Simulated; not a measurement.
## Simulated XPS, UPS and emission spectra of Ta2N

Aim: the valence spectrum of Ta2N from He I to hard X-rays, and which orbitals make each feature.

Program: an electronic-structure code. Level of theory: DFT, PBE, plane-wave PAW, default files, scalar-relativistic, in the first sound run; inputs show where later runs differ. Results are calculated unless marked as measured.

### 1. The structure

The structure is trigonal, space group P-3m1 (No. 164). Conventional cell: a = 3.113 Å, b = 3.113 Å, c = 4.870 Å, α = 90.00°, β = 90.00°, γ = 120.00°. Ta has 3 N at 2.18 Å nearest. Nearest to N lie 6 Ta at 2.18 Å. Farther neighbours and most contacts between anions are not listed.

### 2. The base run

The base run gives the projected DOS, from which the spectra are built. The DOS is taken on a denser mesh than the density.

Input file input.yaml:

```yaml
crystal:
  lattice:
    - [3.112861506, 0.0, 0.0]
    - [-1.556430753, 2.6958171426, 0.0]
    - [0.0, 0.0, 4.869841]
  atoms:
    - { symbol: Ta, position: [0.3333333333, 0.6666666667, 0.254711], spin: 0.6 }
    - { symbol: Ta, position: [0.6666666667, 0.3333333333, 0.745289], spin: -0.6 }
    - { symbol: "N", position: [0.0, 0.0, 0.0] }
magnetization:
  spin_polarized: true
kpoints:
  mp_grid: { grid: [12, 12, 8] }
  band_path:
    path:
      - [[0.0, 0.0, 0.0], [0.5, 0.0, 0.0], [0.333333, 0.333333, 0.0], [0.0, 0.0, 0.0], [0.0, 0.0, 0.5], [0.5, 0.0, 0.5], [0.333333, 0.333333, 0.5], [0.0, 0.0, 0.5]]
      - [[0.5, 0.0, 0.5], [0.5, 0.0, 0.0]]
      - [[0.333333, 0.333333, 0.5], [0.333333, 0.333333, 0.0]]
    npoints: 10
scf:
  occupations: { method: fermi_dirac, width: 0.05 }
  n_extra_bands: 10
hamiltonian:
  xc: pbe
  pseudopotentials: { kind: paw }
output:
  forces: true
  stress: true
  dos:
    projected: true
    de: 0.05
    e_range: [-30, 12]
    nscf_kmesh: { grid: [24, 24, 14] }
  fatbands: true
```

On the command line:

```
$ dft run input.yaml --threads 2 --pin off --max-ram 4096MiB --backend cpu --events-out ev --progress --plain --runs-dir out
```

Numbers of over 12 decimals in the logs are rounded to 6 here.

Output:

```text
scf.n_extra_bands = 10 over 16 filled bands (N_el = 31.0): the run solves 26 bands
Engine: dft, aarch64-unknown-linux-gnu
Pseudopotentials: kind: paw
Pseudopotential: Ta, paw, valence charge 13, recommended cutoff 420 eV (normal), Ta.paw
Pseudopotential: N, paw, valence charge 5, recommended cutoff 420 eV (normal), N.paw
Functional definition: PBE
  parameter kappa = 0.804
  parameter beta = 0.066725
  exchange = pbe_x(kappa = kappa, mu = beta*pi^2/3)
  correlation = pbe_c(beta = beta)
Crystal: 3 atoms, lattice volume = 40.866 Å³
Basis set: ecut = 420 eV, 797 PW (Γ), exchange–correlation on 48×48×72 points (8 copies of the dense FFT grid, shifted against one another)
Bands: 26, of which v1, the nominal top of the filled ones, is band 16 counted from 1 (15 counted from 0)
Symmetry: 6 space group operations
Space group: P3m1 (ITA 156), of the structure as read, at distance tolerance 3.4e-5 Å
Magnetic group: BNS 164.87 (UNI 1317), of the structure as read, at distance tolerance 3.4e-5 Å
k-points: 131 of 1152 (time reversal used)
Non-local potential: Ta, projectors of the file, l = 0: 3, l = 1: 2, l = 2: 2, l = 3: 1
Non-local potential: N, projectors of the file, l = 0: 2, l = 1: 2, l = 2: 1
PAW form: soft (Blöchl's): semilocal exchange-correlation on the pseudo side does not see the compensation charge
PAW one-centre angular grid: Ta, 590 points (default); XC on 64 Gauss nodes
PAW one-centre angular grid: N, 110 points (default); XC on 64 Gauss nodes
Initial density: superposition of atomic densities (chi_scale 0.1, normalization cell, long waves kept (reshape's long-wave potential 0.06 eV rms))
Starting moments: Σ|m| = 1.2 μB on 2 of 3 sites
Starting magnetic order: antiferromagnet; an inversion exchanges its spin sublattices: spin-degenerate at every k-point
Initial wavefunctions: pseudopotential atomic-orbital guess
Functional: x = pbe(κ = 0.804, μ = 0.219515), c = pbe(β = 0.066725)
SCF iter   1: F=—  HF=-20251.863622 eV  |F-HF|=—  |Δ(HF+E_count)|=         —  Δρ=3.13e-2 (↑3.13e-2 ↓3.13e-2)  dr2=3.30e0  dr2_m=7.97e-2  M=-0.000 μB ∫|m|=0.144 μB  β_m=0.30  ethr=3.10e-3  ⟨swp⟩=5.8  Hψ=28129  notcnv=0  defer=68
Mixer restart at iter 1: flushing history
preconditioner: auto → Kerker (q_TF=auto, 2.605 Å⁻¹)  [metal: Δε(μ)=0.009 eV  Ē_g=11.380 eV  σ=0.050 eV  W_gap=0.05  n_scr=10 (ndim 8)  ℏωp=22.5 eV  f_vac=0.000  D(μ)=1.40/eV (n_scr^D=8)]
spin=Collinear: Kerker preconditioning applied to the charge; magnetization (m = ρ↑ − ρ↓) channel mixes plain (no charge-response kernel on spin).
SCF iter   2: F=—  HF=-20251.474644 eV  |F-HF|=—  |Δ(HF+E_count)|=   3.89e-1  Δρ=2.37e-2 (↑2.37e-2 ↓2.37e-2)  dr2=2.09e0  dr2_m=4.14e-2  M=-0.000 μB ∫|m|=0.118 μB  β_m=0.65  ethr=3.10e-3  ⟨swp⟩=1.6  Hψ=9216  notcnv=0  defer=336
SCF iter   3: F=—  HF=-20250.934173 eV  |F-HF|=—  |Δ(HF+E_count)|=   5.40e-1  Δρ=3.09e-3 (↑3.09e-3 ↓3.09e-3)  dr2=4.62e-2  dr2_m=2.81e-4  M=0.000 μB ∫|m|=0.008 μB  β_m=0.74  ethr=3.10e-3  ⟨swp⟩=3.4  Hψ=12502  notcnv=0  defer=620
SCF iter   4: F=—  HF=-20250.917662 eV  |F-HF|=—  |Δ(HF+E_count)|=   1.65e-2  Δρ=1.85e-3 (↑1.85e-3 ↓1.85e-3)  dr2=4.06e-3  dr2_m=6.97e-5  M=-0.000 μB ∫|m|=0.003 μB  β_m=0.78  ethr=1.49e-4  ⟨swp⟩=2.0  Hψ=10914  notcnv=0  defer=648
SCF iter   5: F=—  HF=-20250.916925 eV  |F-HF|=—  |Δ(HF+E_count)|=   7.36e-4  Δρ=3.34e-4 (↑3.34e-4 ↓3.34e-4)  dr2=1.34e-4  dr2_m=2.22e-6  M=0.000 μB ∫|m|=0.002 μB  β_m=0.89  ethr=1.31e-5  ⟨swp⟩=2.0  Hψ=8734  notcnv=0  defer=648
SCF iter   6: F=—  HF=-20250.916954 eV  |F-HF|=—  |Δ(HF+E_count)|=   2.84e-5  Δρ=9.25e-5 (↑9.25e-5 ↓9.25e-5)  dr2=1.18e-5  dr2_m=8.43e-8  M=-0.000 μB ∫|m|=0.001 μB  β_m=0.95  ethr=4.31e-7  ⟨swp⟩=1.4  Hψ=7200  notcnv=0  defer=648
SCF iter   7: F=—  HF=-20250.916954 eV  |F-HF|=—  |Δ(HF+E_count)|=   3.95e-7  Δρ=2.09e-5 (↑2.08e-5 ↓2.09e-5)  dr2=7.35e-7  dr2_m=1.10e-9  M=-0.000 μB ∫|m|=0.000 μB  β_m=0.97  ethr=3.81e-8  ⟨swp⟩=2.7  Hψ=8858  notcnv=0  defer=648
SCF iter   8: F=—  HF=-20250.916954 eV  |F-HF|=—  |Δ(HF+E_count)|=   5.91e-8  Δρ=3.52e-6 (↑3.52e-6 ↓3.52e-6)  dr2=2.50e-8  dr2_m=1.39e-11  M=0.000 μB ∫|m|=0.000 μB  β_m=0.99  ethr=2.37e-9  ⟨swp⟩=2.2  Hψ=8271  notcnv=0  defer=648
SCF iter   9: F=-20250.916954 eV  HF=-20250.916954 eV  |F-HF|=1.93e-10  |Δ(HF+E_count)|=   5.19e-9  Δρ=5.57e-7 (↑5.45e-7 ↓5.57e-7)  dr2=5.37e-10  dr2_m=3.94e-12  M=0.000 μB ∫|m|=0.000 μB  ethr=8.07e-11  ⟨swp⟩=8.2  Hψ=26019  notcnv=0
SCF 1 converged in 9 iterations: F = -20250.916954 eV  dr2 = 5.37e-10
  greatest PAW one-centre occupation: 0.999 electrons in one spin orbital (limit 2), on the Ta atom at site 0 (counted from 0), in its partial waves of l = 0
WARN: the starting moments were not kept: the SCF closed with an absolute magnetisation of 5.0e-6 μB, where they sum to 1.2 μB in size (2 sites). That is at most 0.1 of that sum. Measured as dr2_m measures the in/out step, that magnetisation stands 2.1e-12 eV from none, at or under the dr2_threshold of 1.0e-7 eV: it is no larger than a step whose dr2_m would equal this threshold. The system may hold no moment; this S [...]
NSCF: frozen V_eff on 93 k-points
NSCF: frozen V_eff on 776 k-points
SCF converged after 9 iterations
Magnetization: 0.0000 μB (15.5000 up, 15.5000 down)
Absolute magnetization: 0.0000 μB (∫|ρ↑−ρ↓|, with the PAW one-centre terms)
Spin contamination: 0.0000 ħ² per cell (⟨S²⟩ above its minimum at these occupations)
Per-site moments (μB) at R_I (Å): [(9.356076114886644e-7, 0.900778), (-9.243524099315394e-7, 0.900778), (-1.1573387224920705e-8, 0.900778)]
Free energy (F): -20250.916954 eV
Harris-Foulkes:  -20250.916954 eV  (|F-HF|=1.93e-10)
Internal energy: -20250.907633 eV  (E = F + TS)
E sigma→0 (E₀):  -20250.912293 eV
Entropy (-TS):   -0.009321 eV (-3.107 meV/atom)
Fermi energy:    19.568933 eV
--- Per-component energies (eV) ---
  E_band       = -180.374069
  E_kinetic    = 863.914773
  E_local      = -1249.521346  (includes V_loc(G=0)·N_el)
  E_nonlocal   = 73.449586
  E_hartree    = 431.456549
  E_xc         = -497.987820
  E_vxc        = -485.849408  (∫ρ·V_xc dr)
  E_paw        = -16920.525295  (= ΣΔE_a)
  E_vpaw       = -245.281463  (= ΣTr[D̂ρ^β])
  E_aug_tail   = 0.000404  (compensation charges beyond the density's cutoff)
  E_ewald      = -2951.694484
  E_smearing   = -0.009321  (= −TS)
  E_closure    = -0.000000  (closes the sum)
  Σ components = -20250.916954   (vs F -20250.916954, Δ=0.00e0)
--- Forces (eV/Å), atoms counted from 1 ---
  atom   1  Ta     0.00000000     0.00000000    -0.12078335
  atom   2  Ta    -0.00000000    -0.00000000     0.12078195
  atom   3  N      0.00000000     0.00000000    -0.00000162
  max |Σ_I F_I| component: 3.02e-6 eV/Å
--- Stress (GPa, compression-positive) ---
       -1.591344       0.000000       0.000000
       -0.000000      -1.591344      -0.000000
        0.000000      -0.000000      -0.797373
  P = ⅓ Tr σ = -1.3267 GPa (-13.267 kbar)
--- Band table (eV; the first three rows and the last of 262) ---
  k-point 0 ↑: bands = [... 12 lower, 14.6198, 18.9468, 19.3668, 19.3668, 19.8588, 19.8779, 19.8779, 20.7482, ... 6 higher]
  k-point 1 ↑: bands = [... 12 lower, 14.8258, 18.6187, 19.1852, 19.1852, 20.0087, 20.0087, 20.2076, 21.0588, ... 6 higher]
  k-point 2 ↑: bands = [... 12 lower, 15.3632, 18.0866, 18.8368, 18.8368, 20.5190, 20.5190, 20.7458, 21.6098, ... 6 higher]
  k-point 130 ↓: bands = [... 12 lower, 17.1442, 17.6682, 17.6682, 20.2259, 20.3537, 20.3537, 23.5650, 23.5650, ... 6 higher]
```

Wall time 90 s (2 threads of Arm Neoverse V2, shared host); peak memory 0.87 GiB; 3 min of CPU time.

In the SCF lines HF is the Harris–Foulkes energy and dr2 the Hartree energy of the density residual, in eV; the loop may stop once dr2 is under the threshold and the program's other checks hold. Hψ counts applications of the Hamiltonian.

This step gave:

```yaml
free_energy: -20250.9170 eV
energy_at_zero_smearing: -20250.9123 eV
smearing_term_ts: 0.009321 eV
fermi_energy: 19.57 eV
symmetry_operations: 6
pressure: -1.327 GPa
zero_of_energy: Fermi level
share_of_occupied_states_in_no_projected_shell: 0.0136 of the occupied states in the window
dos_at_the_fermi_level: 1.083 states/eV/cell
```

Electronic bands along the path, in eV, zero at the Fermi level; # counts the bands kept:

```
    point  up #6  up #7  up #8  up #9  down #6  down #7  down #8  down #9
        Γ  -0.22  -0.22   0.28   0.29    -0.22    -0.22     0.28     0.29
  halfway  -1.70   0.15   1.07   1.41    -1.70     0.15     1.07     1.41
        M  -1.38   1.77   1.89   3.70    -1.38     1.77     1.89     3.70
  halfway  -2.05   1.34   1.88   2.99    -2.05     1.34     1.88     2.99
        K  -2.71   1.28   1.28   2.95    -2.71     1.28     1.28     2.95
  halfway  -1.95   0.23   1.06   2.31    -1.95     0.23     1.06     2.31
        Γ  -0.22  -0.22   0.28   0.29    -0.22    -0.22     0.28     0.29
  halfway  -0.75  -0.75   0.94   0.94    -0.75    -0.75     0.94     0.94
        A  -1.10  -1.10   1.77   1.90    -1.10    -1.10     1.77     1.90
  halfway  -1.93   0.15   0.70   1.67    -1.93     0.15     0.70     1.67
        L  -2.11  -0.27   0.73   3.28    -2.11    -0.27     0.73     3.28
  halfway  -1.51  -1.20   2.01   2.04    -1.51    -1.20     2.01     2.04
        H  -1.92   0.64   0.77   0.77    -1.92     0.64     0.77     0.77
  halfway  -2.12  -0.27   0.86   1.15    -2.12    -0.27     0.86     1.15
        A  -1.10  -1.10   1.77   1.90    -1.10    -1.10     1.77     1.90
jump to L  -2.11  -0.27   0.73   3.28    -2.11    -0.27     0.73     3.28
  halfway  -1.70   0.73   1.29   3.30    -1.70     0.73     1.29     3.30
        M  -1.38   1.77   1.89   3.70    -1.38     1.77     1.89     3.70
jump to H  -1.92   0.64   0.77   0.77    -1.92     0.64     0.77     0.77
  halfway  -2.34   1.13   1.13   1.69    -2.34     1.13     1.13     1.69
        K  -2.71   1.28   1.28   2.95    -2.71     1.28     1.28     2.95
```

Of the projections kept (Ta s, Ta d, N s, N p, not projected), the largest for each band there; the rest of the weight can lie on other orbitals:

```
point      up #6      up #7      up #8      up #9    down #6    down #7    down #8    down #9
    Γ  Ta d 0.99  Ta d 0.99  Ta d 0.49  Ta d 0.99  Ta d 0.99  Ta d 0.99  Ta d 0.49  Ta d 0.99
    M  Ta d 0.61  Ta d 0.77  Ta d 0.75  Ta d 0.74  Ta d 0.61  Ta d 0.77  Ta d 0.75  Ta d 0.74
    K  Ta d 0.90  Ta d 0.67  Ta d 0.67  Ta d 0.96  Ta d 0.90  Ta d 0.67  Ta d 0.67  Ta d 0.96
    Γ  Ta d 0.99  Ta d 0.99  Ta d 0.49  Ta d 0.99  Ta d 0.99  Ta d 0.99  Ta d 0.49  Ta d 0.99
    A  Ta d 0.99  Ta d 0.99  Ta d 0.58  Ta s 0.54  Ta d 0.99  Ta d 0.99  Ta d 0.58  Ta s 0.54
    L  Ta d 0.62  Ta d 0.65  Ta d 0.99  Ta d 0.96  Ta d 0.62  Ta d 0.65  Ta d 0.99  Ta d 0.96
```

The DOS has structure finer than the step of the table below, so its rows give means over 1 eV, whole bins alone (the curve runs from -18.9 to 9.53 eV). Peaks (eV: height): total -16.6: 6.79, -6.4: 4.62, -1.8: 3.41, 3.3: 3.53; Ta 5d -2.8: 2.59, -1.8: 2.66, 3.3: 2.94, 4.1: 2.50; N 2p -8.0: 1.44, -6.4: 3.05, 1.8: 0.370; Ta 6s -8.0: 0.475, -3.3: 0.354, -2.8: 0.341, 7.6: 0.832; Ta 6p* -16.6: 0.203, -2.7: 0.160, 6.1: 0.345, 8.2: 0.355.

* holds the states left over by the projection beside any projected weight of its own. The DOS by E, zero at the Fermi level; means over each step; values in states/eV/cell:

```
E (eV)   total    Ta 5d     N 2p    Ta 6s   Ta 6p*     N 2s
   -18       0        0        0        0        0        0
   -17    1.85    0.314  0.00265    0.215   0.0600     1.26
   -16   0.148   0.0362   5.3e-5  0.00266  0.00456    0.105
   -15       0        0        0        0        0        0
   -14       0        0        0        0        0        0
   -13       0        0        0        0        0        0
   -12       0        0        0        0        0        0
   -11       0        0        0        0        0        0
   -10       0        0        0        0        0        0
    -9  0.0904   0.0212   0.0401   0.0279  0.00104   2.3e-4
    -8    1.89    0.535    0.987    0.318   0.0388  0.00930
    -7    2.10    0.615     1.30    0.130   0.0474  0.00811
    -6    1.92    0.600     1.27   0.0120   0.0347  0.00112
    -5  0.0146  0.00390  0.00107  0.00603   8.6e-4  0.00278
    -4    1.02    0.713   0.0589    0.185   0.0321   0.0296
    -3    2.30     1.78    0.127    0.287   0.0962   0.0153
    -2    2.29     1.81    0.169    0.161    0.107   0.0351
    -1   0.757    0.677   0.0437   0.0183   0.0136  0.00393
     0    1.29     1.16    0.101  0.00739   0.0226  0.00436
     1    2.08     1.77    0.210   0.0352   0.0468   0.0175
     2    2.62     2.19    0.278   0.0556   0.0548   0.0358
     3    2.62     2.20    0.197   0.0958   0.0633   0.0708
     4    2.83     2.24    0.180    0.150   0.0887    0.172
     5    1.91     1.33    0.221    0.167    0.102   0.0925
     6    1.64    0.856    0.233    0.253    0.235   0.0610
     7    1.04    0.353    0.112    0.338    0.228  0.00931
     8    1.23    0.229   0.0830    0.595    0.312  0.00698
     9   0.841   0.0955   0.0546    0.302    0.388  0.00102
```

Sums over each group's atoms; a table of it gives point samples, which can step over narrow peaks. Table of DOS of the group by E, zero at the Fermi level; values in states/eV:

```
E (eV)  Ta1: Ta 5d  N3: N 2p  Ta1: Ta 6s  N3: N 2s
   -18           0         0           0         0
   -17       0.125   0.00321       0.309     0.892
   -16           0         0           0         0
   -15           0         0           0         0
   -14           0         0           0         0
   -13           0         0           0         0
   -12           0         0           0         0
   -11           0         0           0         0
   -10           0         0           0         0
    -9     0.00386   0.00886     0.00924    3.4e-5
    -8       0.723      1.34       0.447    0.0144
    -7       0.626      1.33       0.197    0.0114
    -6       0.430     0.930     0.00128    2.9e-4
    -5      6.1e-5    1.0e-4      9.7e-4    4.8e-4
    -4       0.672    0.0470       0.147    0.0314
    -3        1.57    0.0935       0.238   0.00855
    -2        1.71     0.143       0.142    0.0301
    -1       0.524    0.0319     0.00797   0.00367
     0       0.985    0.0877     0.00542   0.00305
     1        1.93     0.241      0.0567    0.0176
     2        2.29     0.287      0.0559    0.0363
     3        2.05     0.182      0.0911    0.0671
     4        2.22     0.176       0.138     0.170
     5        1.05     0.217       0.140    0.0598
     6       0.850     0.253       0.311    0.0572
     7       0.239    0.0792       0.238   0.00656
     8       0.243    0.0901       0.613   0.00535
     9      0.0920    0.0520       0.263    6.5e-4
```

This run's widths, added to any smearing of the DOS itself: Gaussian 0.45 eV, Lorentzian 0.2 eV plus 0.08 an eV of depth. Intensity against binding energy, zero at the Fermi level; values in % of the maximum within 13 eV:

```
binding energy (eV)  40.8 eV  1486.7 eV  5950 eV
               -1.0     2.73       2.70     2.65
               -0.5     5.66       5.84     5.69
                0.0     28.4       30.5     29.4
                0.5     47.1       51.2     49.5
                1.0     37.2       40.5     39.4
                1.5     61.2       66.5     65.6
                2.0     84.5       92.0     90.9
                2.5     89.8       98.5     98.2
                3.0     77.5       85.7     86.6
                3.5     57.2       62.6     64.3
                4.0     37.3       39.6     40.6
                4.5     19.4       17.9     18.2
                5.0     15.4       10.2     10.1
                5.5     26.5       12.9     12.5
                6.0     68.0       28.9     27.6
                6.5     99.7       41.6     40.2
                7.0     76.4       33.0     32.9
                7.5     56.4       25.8     26.9
                8.0     52.4       25.1     27.0
                8.5     33.6       16.6     18.0
                9.0     15.3       7.71     8.31
                9.5     7.81       4.06     4.27
               10.0     4.90       2.66     2.73
               10.5     3.49       2.01     2.00
               11.0     2.70       1.66     1.62
               11.5     2.23       1.48     1.40
               12.0     1.94       1.41     1.29
               12.5     1.79       1.43     1.27
               13.0     1.75       1.54     1.33
               13.5     1.83       1.78     1.49
               14.0     2.07       2.21     1.79
               14.5     2.57       2.98     2.37
               15.0     3.60       4.44     3.46
               15.5     5.75       7.43     5.71
               16.0     10.1       13.4     10.2
               16.5     15.3       20.6     15.7
               17.0     14.4       19.6     15.1
               17.5     9.01       12.3     9.63
               18.0     5.09       6.87     5.40
               18.5     3.09       4.08     3.21
```

Maxima picked by a test of local sharpness, so broad peaks and shoulders can be missing; peaks within 0.45 eV of a curve's cut are left out. Valence peaks, by row:

```
photon energy (eV)  binding energy (eV)  height (% of the maximum within 13 eV)  main shell  its share (%)
              40.8                 16.7                                   15.96        N 2s          58.05
              40.8                  6.5                                     100        N 2p          66.42
              40.8                  2.6                                   90.83       Ta 5d           91.4
              40.8                 1.95                                   84.67       Ta 5d          90.35
              40.8                  0.4                                   47.79       Ta 5d          92.27
              1487                 16.7                                    21.6        N 2s          61.54
              1487                  6.5                                   41.77       Ta 5d          92.96
              1487                  2.6                                     100       Ta 5d          96.69
              1487                 1.95                                   92.15       Ta 5d          96.69
              1487                 0.45                                   51.88       Ta 5d          99.04
              5950                 16.7                                   16.54       Ta 5d          43.02
              5950                 7.85                                   27.54       Ta 5d          78.16
              5950                  6.5                                   40.29       Ta 5d          92.48
              5950                 2.65                                     100       Ta 5d          92.68
              5950                 1.95                                   91.08       Ta 5d          93.88
              5950                 0.45                                   50.07       Ta 5d          98.48
```

(Part 1 of 4 ends here.)

[Logs are printed without paths, hosts, clocks, repeated set-up lines and the standing remarks that a program may print on its own settings, such as how far it seeks lower states.]

[Hosts, paths, dates, database ids (printed as entryN), source tags and the programs' standing remarks are cut or masked in the printed files.]

[Maps of the electrostatic potential energy from the program leave out the sawtooth potential of an applied field or a dipole correction, so their vacuum need not be flat; work functions include it.]

[Peak lists hold at most the 14 tallest peaks of each spectrum; further lines can be left out.]
